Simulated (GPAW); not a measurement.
# one Zr atom in a Pt chain: current against bias, fitted and tested on a withheld row

System: one Zr atom in a Pt chain, 14 Pt and 1 Zr in the cell. Cell as run: a = 9.000, b = 9.000, c = 36.029 Å, angles 90.0, 90.0, 90.0°, 15 atoms. From the study “Conductance along a series: segments of Zr in a Pt chain”.

Method: GPAW LCAO, PAW setups; Landauer transmission from Green's functions with principal layers (ASE), zero bias; GPAW LCAO, PAW setups; Landauer transmission from Green's functions with principal layers (ASE), zero bias (GPAW 26.7.0). Settings shared by all rows: foreign atoms 1, DZP basis, PBE, grid spacing 0.2 Å, smearing width 0.1 eV, energies (-2, 2, 0.05) eV, broadening 0.0001 eV, 10 k-points along the leads, period 12 Å, temperature 300 K. The geometry was built from estimated bond lengths and not relaxed, so the numbers describe this model structure. The run had no spin polarisation, so a magnetic state, which chains and small molecules with open shells often have, wasn't tested. Spin-orbit coupling is left out, which matters for the heavy atoms here. The currents use the zero-bias T(E) throughout, which holds only while the bias is small against the distance to the nearest feature.

Current through one cell, from the zero-bias transmission. not self-consistent under bias; the bias window is split evenly.

The table, with one value held back:

```csv
bias (V),current (μA)
0.1,15.6
0.2,30.9
0.5,?
1,138.2
1.5,192.4
2,243.3
```

Q: Choose a law, fit it, and give the withheld current (bias = 0.5 V).

**Law.** With a transmission fixed at zero bias and a window split evenly, the current is odd in the bias: the first term is the conductance and the next ones follow the change of the transmission across the window. In symbols, I = c1 V + c3 V³ + c5 V⁵, with current in μA.

**Fit.** Least squares on 5 rows gives c1 = 150.841, c3 = -13.732 and c5 = 1.6101.

```csv
bias (V),computed,fit,computed − fit
0.1,15.6,15.07,0.53
0.2,30.9,30.06,0.84
1,138.2,138.72,-0.52
1.5,192.4,192.14,0.26
2,243.3,243.35,-0.05
```

In this fit the linear term is a conductance of 1.95 G₀ (G₀ = 77.48 μS).

**Prediction.** At bias = 0.5 V the law predicts 73.75 μA. The computed value is 74.5 μA, 0.75 above the prediction (1.0 % of it). The row lies between fitted rows, so this is an interpolation. The miss is 1.4 times the rms residual of the fit, 0.51.

Cost of the run (GPAW, transmission, PBE, LCAO, ZrPt14, 15 atoms, k-mesh 1×1×2, basis dzp, transverse mesh 1×1): 6.2 min of wall time on 1 thread of Arm Neoverse N1, shared host.

[Logs are printed without paths, hosts, clocks, repeated set-up lines and the standing remarks that a program may print on its own settings, such as how far it seeks lower states.]

[Hosts, paths, dates, database ids (printed as entryN), source tags and the programs' standing remarks are cut or masked in the printed files.]
